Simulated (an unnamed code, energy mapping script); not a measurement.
## MnN in the zinc-blende structure: J from the energies of magnetic orders

Aim: the exchange couplings of MnN in the zinc-blende structure from the energies of a few collinear orders, and the ordering temperature that they give.

Method: PBE with U = 4 eV on Mn d, ortho-atomic projectors; plane waves, U on orthogonalised atomic orbitals unless named otherwise, collinear spin, no spin–orbit coupling, in the unnamed code.

**1. Starting point**

Symmetry: F-43m, No. 216, cubic system. Conventional cell: a = 4.699 Å, b = 4.699 Å, c = 4.699 Å, α = 90.00°, β = 90.00°, γ = 90.00°. Mn has 4 N at 2.03 Å nearest. Nearest to N lie 4 Mn at 2.03 Å. zincblende prototype, lattice guessed from radii. Farther neighbours and most contacts between anions are not listed.

This cell was built for the study (zincblende prototype, lattice guessed from radii), not taken from an experiment; the compound need not form in this structure.

The cell was relaxed beforehand in the unnamed code under PBE with U = 4 eV on Mn d, ortho-atomic projectors, from parallel moments.

The U corrects the self-interaction that lets semilocal functionals spread d and f electrons too far. Its value here is typed, not computed.

**2. A first run with parallel moments**

One run in the crystal's own cell, under PBE with U = 3.6 eV on Mn d, ortho-atomic projectors, shows which elements keep a moment. Transition or f elements with 0.3 μB or more enter the spin model; moments induced on other atoms do not.

input.yaml reads:

```yaml
crystal:
  lattice:
    - [0.0, 2.349605873, 2.349605873]
    - [2.349605873, 0.0, 2.349605873]
    - [2.349605873, 2.349605873, 0.0]
  atoms:
    - { symbol: Mn, position: [0.0, 0.0, 0.0], spin: 4.5 }
    - { symbol: "N", position: [0.25, 0.25, 0.25] }
magnetization:
  spin_polarized: true
kpoints:
  mp_grid: { grid: [9, 9, 9] }
hamiltonian:
  xc: pbe
  hubbard:
    sites: [{ species: Mn, l: d, u_eff: 3.6 }]
    projectors: ortho-atomic
scf:
  occupations: { method: fermi_dirac, width: 0.05 }
output:
  eigenvalues: true
```

The run is started by

```sh
$ dft run input.yaml --threads 4 --pin off --max-ram 8192MiB --backend cpu --events-out ev --progress --plain --runs-dir out
```

Numbers of over 12 decimals in the logs are rounded to 6 here.

The program printed:

```text
Engine: dft, aarch64-unknown-linux-gnu
Pseudopotentials: kind: paw
Pseudopotential: Mn, paw, valence charge 15, recommended cutoff 420 eV (normal), Mn.paw
Pseudopotential: N, paw, valence charge 5, recommended cutoff 420 eV (normal), N.paw
Functional definition: PBE
  parameter kappa = 0.804
  parameter beta = 0.066725
  exchange = pbe_x(kappa = kappa, mu = beta*pi^2/3)
  correlation = pbe_c(beta = beta)
Crystal: 2 atoms, lattice volume = 25.943 Å³
Basis set: ecut = 420 eV, 531 PW (Γ)
Bands: 17, of which v1, the nominal top of the filled ones, is band 10 counted from 1 (9 counted from 0)
Symmetry: 24 space group operations
Space group: F-43m (ITA 216), of the structure as read, at distance tolerance 3.0e-5 Å
Magnetic group: BNS 216.74 (UNI 1576), of the structure as read, at distance tolerance 3.0e-5 Å
k-points: 35 of 729 (time reversal used)
Non-local potential: Mn, projectors of the file, l = 0: 3, l = 1: 2, l = 2: 3, l = 3: 1
Non-local potential: N, projectors of the file, l = 0: 2, l = 1: 2, l = 2: 1
PAW form: soft (Blöchl's): semilocal exchange-correlation on the pseudo side does not see the compensation charge
PAW one-centre angular grid: Mn, 590 points (default); XC on 64 Gauss nodes
PAW one-centre angular grid: N, 110 points (default); XC on 64 Gauss nodes
Initial density: superposition of atomic densities (chi_scale 0.1, normalization cell, long waves kept (reshape's long-wave potential 0.00 eV rms))
Starting moments: Σ|m| = 4.5 μB on 1 of 2 sites
Initial wavefunctions: pseudopotential atomic-orbital guess
Functional: x = pbe(κ = 0.804, μ = 0.219515), c = pbe(β = 0.066725)
SCF iter   1: F=—  HF=-4280.926975 eV  |F-HF|=—  |Δ(HF+E_count)|=         —  Δρ=5.15e-2 (↑3.67e-2 ↓5.15e-2)  dr2=1.23e0  dr2_m=1.74e-1  M=4.000 μB ∫|m|=4.576 μB  β_m=1.00  ethr=3.10e-3  ⟨swp⟩=4.2  Hψ=4977  notcnv=0
preconditioner: auto → none  [metal: Δε(μ)=0.045 eV  Ē_g=13.013 eV  σ=0.050 eV  W_gap=0.22  n_scr=8 (ndim 8)  ℏωp=25.3 eV  f_vac=0.000  D(μ)=0.66/eV (n_scr^D=0)  sad-step TF]
SCF iter   2: F=—  HF=-4281.169095 eV  |F-HF|=—  |Δ(HF+E_count)|=   2.42e-1  Δρ=2.21e-2 (↑2.21e-2 ↓2.07e-2)  dr2=5.21e-1  dr2_m=9.56e-3  M=4.000 μB ∫|m|=4.684 μB  β_m=1.00  ethr=3.10e-3  ⟨swp⟩=2.2  Hψ=2339  notcnv=0  defer=120
SCF iter   3: F=—  HF=-4281.112689 eV  |F-HF|=—  |Δ(HF+E_count)|=   5.64e-2  Δρ=1.11e-2 (↑1.11e-2 ↓1.05e-2)  dr2=8.93e-2  dr2_m=2.25e-3  M=4.000 μB ∫|m|=4.702 μB  β_m=1.00  ethr=2.60e-3  ⟨swp⟩=2.4  Hψ=1799  notcnv=0  defer=120
SCF iter   4: F=—  HF=-4281.142988 eV  |F-HF|=—  |Δ(HF+E_count)|=   3.03e-2  Δρ=8.02e-3 (↑8.02e-3 ↓5.04e-3)  dr2=2.18e-2  dr2_m=1.25e-3  M=4.000 μB ∫|m|=4.707 μB  β_m=1.00  ethr=4.46e-4  ⟨swp⟩=2.3  Hψ=1619  notcnv=0  defer=120
[...]
Mixer restart at iter 15: flushing history
spin-set hold released at iteration 15 (site moments' squared step at or under half its running peak, from the soft ceiling on): the magnetisation degrees of freedom join the quasi-Newton model from the next iteration; the mixer history was flushed
SCF iter  16: F=—  HF=-4281.168354 eV  |F-HF|=—  |Δ(HF+E_count)|=   7.69e-6  Δρ=1.54e-4 (↑1.54e-4 ↓1.40e-4)  dr2=9.06e-8  dr2_m=5.11e-6  M=4.000 μB ∫|m|=4.711 μB  β_m=0.65  ethr=8.41e-11  ⟨swp⟩=1.7  Hψ=3898  notcnv=0
SCF iter  17: F=—  HF=-4281.168365 eV  |F-HF|=—  |Δ(HF+E_count)|=   1.14e-5  Δρ=1.06e-4 (↑7.69e-5 ↓1.06e-4)  dr2=8.67e-6  dr2_m=7.43e-8  M=4.000 μB ∫|m|=4.710 μB  β_m=0.48  ethr=8.41e-11  ⟨swp⟩=5.1  Hψ=4889  notcnv=0
SCF iter  18: F=—  HF=-4281.168364 eV  |F-HF|=—  |Δ(HF+E_count)|=   1.71e-6  Δρ=4.16e-5 (↑4.16e-5 ↓1.90e-5)  dr2=1.29e-7  dr2_m=2.16e-7  M=4.000 μB ∫|m|=4.710 μB  β_m=0.67  ethr=8.41e-11  ⟨swp⟩=3.0  Hψ=2172  notcnv=0
SCF iter  19: F=-4281.168364 eV  HF=-4281.168364 eV  |F-HF|=2.52e-8  |Δ(HF+E_count)|=   5.82e-8  Δρ=1.01e-5 (↑1.01e-5 ↓6.26e-6)  dr2=3.46e-8  dr2_m=6.88e-9  M=4.000 μB ∫|m|=4.710 μB  ethr=8.41e-11  ⟨swp⟩=4.0  Hψ=3981  notcnv=0
SCF 1 converged in 19 iterations: F = -4281.168364 eV  dr2 = 3.46e-8
[...]
SCF converged after 19 iterations
Magnetization: 4.0000 μB (12.0000 up, 8.0000 down)
Absolute magnetization: 4.7097 μB (∫|ρ↑−ρ↓|, with the PAW one-centre terms)
Spin contamination: 0.2778 ħ² per cell (⟨S²⟩ above its minimum at these occupations)
Per-site moments (μB) at R_I (Å): [(3.665475, 0.839363), (-0.329133, 0.839363)]
Free energy (F): -4281.168364 eV
Harris-Foulkes:  -4281.168364 eV  (|F-HF|=2.52e-8)
Internal energy: -4281.163405 eV  (E = F + TS)
E sigma→0 (E₀):  -4281.165884 eV
Entropy (-TS):   -0.004959 eV (-2.479 meV/atom)
Fermi energy:    10.290791 eV
--- Per-component energies (eV) ---
  E_band       = -311.123765
  E_kinetic    = 424.538267
  E_local      = -2435.124365  (includes V_loc(G=0)·N_el)
  E_nonlocal   = 293.267180
  E_hartree    = 974.997728
  E_xc         = -170.700017
  E_vxc        = -217.709284  (∫ρ·V_xc dr)
  E_hubbard    = 1.271031  (on-site DFT+U / exact-exchange correction)
  E_vhub       = -6.910428  (the Hubbard potential's part of the band-sum identity)
  E_paw        = -1428.956364  (= ΣΔE_a)
  E_vpaw       = -319.173514  (= ΣTr[D̂ρ^β])
  E_aug_tail   = 0.000082  (compensation charges beyond the density's cutoff)
  E_ewald      = -1940.456947
  E_smearing   = -0.004959  (= −TS)
  E_closure    = 0.000000  (closes the sum)
  Σ components = -4281.168364   (vs F -4281.168364, Δ=0.00e0)
--- Band table (eV; the first three rows and the last of 70) ---
  k-point 0 ↑: bands = [... 6 lower, 4.1454, 4.1454, 5.7521, 5.7521, 12.0078, 12.1519, 12.1519, 12.1519, ... 3 higher]
  k-point 1 ↑: bands = [... 6 lower, 4.2055, 4.2055, 5.7393, 5.7393, 11.1891, 12.0256, 12.0256, 12.9618, ... 3 higher]
  k-point 2 ↑: bands = [... 6 lower, 4.3339, 4.3339, 5.7525, 5.7525, 9.9548, 11.6919, 11.6919, 14.1238, ... 3 higher]
  k-point 34 ↓: bands = [... 6 lower, 6.6072, 7.3375, 11.5447, 12.7716, 13.6491, 13.8552, 14.5616, 19.0299, ... 3 higher]
Occupation matrices written to <dir>
```

Wall time 2.2 s (4 threads of Arm Neoverse V1, shared host); peak memory 0.27 GiB; 7.5 s of CPU time.

Spin moment in the sphere by atom:

| atom | spin moment in the sphere (μB) |
| --- | --- |
| Mn1 | 3.67 |
| N2 | -0.33 |

The run ends ferromagnetic; Mn carries the moments.

**3. One set of occupation matrices for all orders**

A corrected shell can settle in several orbital fillings. One parallel run, with an occupation width a fifth wider than the orders use, therefore is to supply the occupation matrices. All orders start from them.

input.yaml, the sections that differ from step 2:

```yaml
kpoints:
  mp_grid: { grid: [13, 13, 13] }
hamiltonian:
  xc: pbe
  hubbard:
    sites: [{ species: Mn, l: d, u_eff: 4.0 }]
    projectors: ortho-atomic
scf:
  occupations: { method: fermi_dirac, width: 0.06 }
# crystal, magnetization, output: as in step 2
```

The program printed:

```text
[...]
Crystal: 2 atoms, lattice volume = 25.943 Å³
Basis set: ecut = 420 eV, 531 PW (Γ)
Bands: 17, of which v1, the nominal top of the filled ones, is band 10 counted from 1 (9 counted from 0)
Symmetry: 24 space group operations
[...]
k-points: 84 of 2197 (time reversal used)
[...]
Starting moments: Σ|m| = 4.5 μB on 1 of 2 sites
[...]
SCF iter   1: F=—  HF=-4280.776631 eV  |F-HF|=—  |Δ(HF+E_count)|=         —  Δρ=5.13e-2 (↑3.83e-2 ↓5.13e-2)  dr2=1.23e0  dr2_m=1.90e-1  M=4.000 μB ∫|m|=4.625 μB  β_m=1.00  ethr=3.10e-3  ⟨swp⟩=4.0  Hψ=11831  notcnv=0
[...]
SCF iter  19: F=-4281.027947 eV  HF=-4281.027947 eV  |F-HF|=1.66e-9  |Δ(HF+E_count)|=   2.06e-7  Δρ=7.57e-6 (↑7.57e-6 ↓4.32e-6)  dr2=4.50e-9  dr2_m=7.60e-9  M=4.000 μB ∫|m|=4.769 μB  ethr=2.88e-11  ⟨swp⟩=1.4  Hψ=9566  notcnv=0
SCF 1 converged in 19 iterations: F = -4281.027947 eV  dr2 = 4.50e-9
[...]
SCF converged after 19 iterations
Magnetization: 4.0000 μB (12.0000 up, 8.0000 down)
Absolute magnetization: 4.7692 μB (∫|ρ↑−ρ↓|, with the PAW one-centre terms)
[...]
Per-site moments (μB) at R_I (Å): [(3.693078, 0.839363), (-0.356040, 0.839363)]
Free energy (F): -4281.027947 eV
[...]
Internal energy: -4281.018550 eV  (E = F + TS)
E sigma→0 (E₀):  -4281.023249 eV
Entropy (-TS):   -0.009397 eV (-4.699 meV/atom)
Fermi energy:    10.226589 eV
[...]
--- Band table (eV; the first three rows and the last of 168) ---
  k-point 0 ↑: bands = [... 6 lower, 4.0039, 4.0039, 5.5573, 5.5573, 12.0162, 12.1332, 12.1332, 12.1332, ... 3 higher]
  k-point 1 ↑: bands = [... 6 lower, 4.0339, 4.0339, 5.5500, 5.5500, 11.4709, 12.0714, 12.0714, 12.6719, ... 3 higher]
  k-point 2 ↑: bands = [... 6 lower, 4.1113, 4.1113, 5.5411, 5.5411, 10.7240, 11.8971, 11.8971, 13.3874, ... 3 higher]
  k-point 83 ↓: bands = [... 6 lower, 6.5766, 7.3201, 11.6605, 12.9481, 13.8586, 14.0149, 14.7305, 19.1052, ... 3 higher]
Occupation matrices written to <dir>
```

Wall time 4.9 s (4 threads); peak memory 0.33 GiB.

Numbers from this step:

```yaml
final_state: ferromagnetic
electrons_in_the_corrected_shells: 5.244 e
largest_moment: 3.693 μB
```

**4. Order 1: parallel, cell A of 4 atoms**

The parallel order is the zero of energy for this cell and mesh.

input.yaml reads:

```yaml
crystal:
  lattice:
    - [0.0, -2.349605873, -2.349605873]
    - [0.0, 2.349605873, -2.349605873]
    - [4.699211746, 0.0, 0.0]
  atoms:
    - { symbol: Mn, position: [0.5, 0.5, 0.5], spin: 4.5 }
    - { symbol: Mn, position: [0.0, 0.0, 0.0], spin: 4.5 }
    - { symbol: "N", position: [0.0, 0.5, 0.75] }
    - { symbol: "N", position: [0.5, 0.0, 0.25] }
magnetization:
  spin_polarized: true
kpoints:
  mp_grid: { grid: [11, 11, 8] }
hamiltonian:
  xc: pbe
  hubbard:
    sites:
      - { species: Mn, l: d, u_eff: 4.0 }
      - { site: 0, l: d, u_eff: 4.0, starting_ns: [{ spin: up, occupation_matrix: mn1_major }, { spin: down, occupation_matrix: mn1_minor }] }
      - { site: 1, l: d, u_eff: 4.0, starting_ns: [{ spin: up, occupation_matrix: mn1_major }, { spin: down, occupation_matrix: mn1_minor }] }
    projectors: ortho-atomic
    occupation_matrices:
      mn1_major:
        matrix:
          - [0.983, 0.0, 0.0, 0.0, 0.0]
          - [0.0, 0.927, 0.0, 0.0, 0.0]
          - [0.0, 0.0, 0.927, 0.0, 0.0]
          - [0.0, 0.0, 0.0, 0.983, 0.0]
          - [0.0, 0.0, 0.0, 0.0, 0.927]
      mn1_minor:
        matrix:
          - [0.052, 0.0, 0.0, 0.0, 0.0]
          - [0.0, 0.131, 0.0, 0.0, 0.0]
          - [0.0, 0.0, 0.131, 0.0, 0.0]
          - [0.0, 0.0, 0.0, 0.052, 0.0]
          - [0.0, 0.0, 0.0, 0.0, 0.131]
scf:
  occupations: { method: fermi_dirac, width: 0.05 }
output:
  eigenvalues: true
  write_density: true
  write_potential: true
  elf: true
  volumetric_format: npy
```

The program printed:

```text
[...]
Crystal: 4 atoms, lattice volume = 51.885 Å³
Basis set: ecut = 420 eV, 1023 PW (Γ)
Bands: 30, of which v1, the nominal top of the filled ones, is band 20 counted from 1 (19 counted from 0)
Symmetry: 16 space group operations
[...]
k-points: 105 of 968 (time reversal used)
[...]
Starting moments: Σ|m| = 9 μB on 2 of 4 sites
[...]
SCF iter   1: F=—  HF=-8561.681327 eV  |F-HF|=—  |Δ(HF+E_count)|=         —  Δρ=5.19e-2 (↑3.78e-2 ↓5.19e-2)  dr2=2.57e0  dr2_m=3.49e-1  M=8.000 μB ∫|m|=9.151 μB  β_m=1.00  ethr=3.10e-3  ⟨swp⟩=4.7  Hψ=21030  notcnv=0
[...]
spin=Collinear: Kerker preconditioning applied to the charge; magnetization (m = ρ↑ − ρ↓) channel mixes plain (no charge-response kernel on spin).
SCF iter   2: F=—  HF=-8562.097295 eV  |F-HF|=—  |Δ(HF+E_count)|=   4.16e-1  Δρ=2.26e-2 (↑2.26e-2 ↓2.08e-2)  dr2=1.05e0  dr2_m=2.45e-2  M=8.000 μB ∫|m|=9.398 μB  β_m=1.00  ethr=3.10e-3  ⟨swp⟩=2.4  Hψ=11558  notcnv=0  defer=350
[...]
SCF iter   7: F=—  HF=-8562.048364 eV  |F-HF|=—  |Δ(HF+E_count)|=   7.47e-3  Δρ=5.47e-4 (↑5.47e-4 ↓4.85e-4)  dr2=3.75e-4  dr2_m=2.45e-5  M=8.000 μB ∫|m|=9.531 μB  β_m=0.30  ethr=4.52e-6  ⟨swp⟩=2.0  Hψ=11113  notcnv=0  defer=355
[...]
spin-set hold released at iteration 7 (site moments contracting): the magnetisation degrees of freedom join the quasi-Newton model from the next iteration; the mixer history was flushed
SCF iter   8: F=—  HF=-8562.050404 eV  |F-HF|=—  |Δ(HF+E_count)|=   2.04e-3  Δρ=4.16e-4 (↑3.17e-4 ↓4.16e-4)  dr2=1.52e-4  dr2_m=2.45e-5  M=8.000 μB ∫|m|=9.532 μB  β_m=0.65  ethr=9.37e-7  ⟨swp⟩=2.4  Hψ=10309  notcnv=0  defer=355
[...]
SCF iter  12: F=-8562.052589 eV  HF=-8562.052589 eV  |F-HF|=1.33e-7  |Δ(HF+E_count)|=   1.69e-6  Δρ=8.54e-6 (↑8.54e-6 ↓8.43e-6)  dr2=8.33e-8  dr2_m=1.75e-8  M=8.000 μB ∫|m|=9.540 μB  ethr=2.50e-10  ⟨swp⟩=4.0  Hψ=19721  notcnv=0
SCF 1 converged in 12 iterations: F = -8562.052589 eV  dr2 = 8.33e-8
[...]
SCF converged after 12 iterations
Magnetization: 8.0000 μB (24.0000 up, 16.0000 down)
Absolute magnetization: 9.5397 μB (∫|ρ↑−ρ↓|, with the PAW one-centre terms)
[...]
Per-site moments (μB) at R_I (Å): [(3.693494, 0.839363), (3.693494, 0.839363), (-0.356561, 0.839363), (-0.356561, 0.839363)]
Free energy (F): -8562.052589 eV
[...]
Internal energy: -8562.038962 eV  (E = F + TS)
E sigma→0 (E₀):  -8562.045776 eV
Entropy (-TS):   -0.013627 eV (-3.407 meV/atom)
Fermi energy:    10.207985 eV
[...]
--- Specified on-site occupations, and those of the state reported ---
  electrons in the specified blocks: 10.4880 specified, 10.4879 found
  site 0 (l=d) ↑: largest change of an orbital's occupation 0.0008; electrons 4.7470 specified, 4.7460 found; spectral distance 0.0010
[...]
site 1 (l=d) ↓: largest change of an orbital's occupation 0.0003; electrons 0.4970 specified, 0.4979 found; spectral distance 0.0005
[...]
--- Band table (eV; the first three rows and the last of 210) ---
  k-point 0 ↑: bands = [... 16 lower, 5.5566, 5.5573, 5.7934, 5.8904, 8.1407, 8.8784, 8.8784, 12.0155, ... 6 higher]
  k-point 1 ↑: bands = [... 16 lower, 5.5305, 5.5690, 5.6712, 5.8774, 8.3963, 9.0443, 9.0443, 11.5770, ... 6 higher]
  k-point 2 ↑: bands = [... 16 lower, 5.4554, 5.4584, 5.6045, 5.8405, 8.9802, 9.4772, 9.4772, 11.1474, ... 6 higher]
  k-point 104 ↓: bands = [... 16 lower, 11.6760, 11.6760, 12.9521, 12.9521, 13.8383, 13.8383, 14.0405, 14.0405, ... 6 higher]
Occupation matrices written to <dir>
```

It took 12 s on 4 threads; peak memory 0.57 GiB; 46 s of CPU time.

Spin moment in the sphere by atom:

| atom | spin moment in the sphere (μB) |
| --- | --- |
| Mn1 | 3.69 |
| Mn2 | 3.69 |
| N3 | -0.36 |
| N4 | -0.36 |

The run ends ferromagnetic.

Spin density in the ac plane of the conventional cell at fractional y = 0.000, with atoms of Mn within 0.2 Å of it.

Values in e/Å³, 13 rows by 14 columns, each cell a mean:
```
5.1 2.1 0.4 0.1 0.0 0.0 0.0 0.0 0.0 0.0 0.0 0.2 1.0 3.8
1.2 0.6 0.2 0.0 0.0 0.0 0.0 0.0 0.0 0.0 0.0 0.1 0.3 0.9
0.2 0.1 0.0 0.0 0.0 0.0 0.0 0.0 0.0 0.0 0.0 0.0 0.1 0.2
0.0 0.0 0.0 0.0 0.0 0.1 0.2 0.2 0.1 0.0 0.0 0.0 0.0 0.0
0.0 0.0 0.0 0.0 0.1 0.3 0.9 1.1 0.5 0.2 0.0 0.0 0.0 0.0
0.0 0.0 0.0 0.0 0.2 1.0 3.6 5.0 2.0 0.4 0.1 0.0 0.0 0.0
0.0 0.0 0.0 0.1 0.2 1.3 5.3 7.2 2.9 0.6 0.1 0.0 0.0 0.0
0.0 0.0 0.0 0.0 0.1 0.6 2.0 2.7 1.2 0.3 0.1 0.0 0.0 0.0
0.0 0.0 0.0 0.0 0.0 0.2 0.4 0.5 0.3 0.1 0.0 0.0 0.0 0.0
0.1 0.1 0.0 0.0 0.0 0.0 0.1 0.1 0.1 0.0 0.0 0.0 0.0 0.1
0.4 0.2 0.1 0.0 0.0 0.0 0.0 0.0 0.0 0.0 0.0 0.0 0.2 0.4
2.6 1.1 0.3 0.1 0.0 0.0 0.0 0.0 0.0 0.0 0.0 0.1 0.6 1.9
7.1 2.9 0.5 0.1 0.0 0.0 0.0 0.0 0.0 0.0 0.1 0.2 1.3 5.2
```
Columns run along a (4.7 Å), rows up along c (4.7 Å), edges of the conventional cell, whose origin can differ from the input's. Atoms in or near the plane, at fractional coordinates: Mn at (0.50, 0.50), Mn at (0.00, 0.00).

ELF in the ac plane of the conventional cell at fractional y = 0.000, with atoms of Mn within 0.2 Å of it. It is the smooth field of the valence electrons, not physical close to the nuclei.

Ten even steps from '_' (0.02) to '@' (0.86), each cell a mean:
```
@@##--....__________....++%%
++--..::::..____..::::..::==
....::====::..__..--==--....
__..--==--........::====::..
__..::::..::==++--..::::..__
____......++%%@@##--....____
______....++@@@@##--..______
____......--**##++::......__
__..----::..::--::::----::__
....--====::......--====::..
--::::----::..__..--==::..::
##++::......______......--**
@@##--..____________....++@@
```
Columns run along a (4.7 Å), rows up along c (4.7 Å), edges of the conventional cell, whose origin can differ from the input's. Atoms in or near the plane, at fractional coordinates: Mn at (0.50, 0.50), Mn at (0.00, 0.00).

[end of part 1 of 3]

[Logs and program files are shortened in this print: banners, set-up blocks, solver, clock and traceback lines can be left out without a mark of their own.]

[Logs are printed without paths, hosts, clocks, repeated set-up lines and the standing remarks that a program may print on its own settings, such as how far it seeks lower states.]

[Hosts, paths, dates, database ids (printed as entryN), source tags and the programs' standing remarks are cut or masked in the printed files.]

[Where a cell is said to come from a database of computed structures, the database is the Materials Project.]
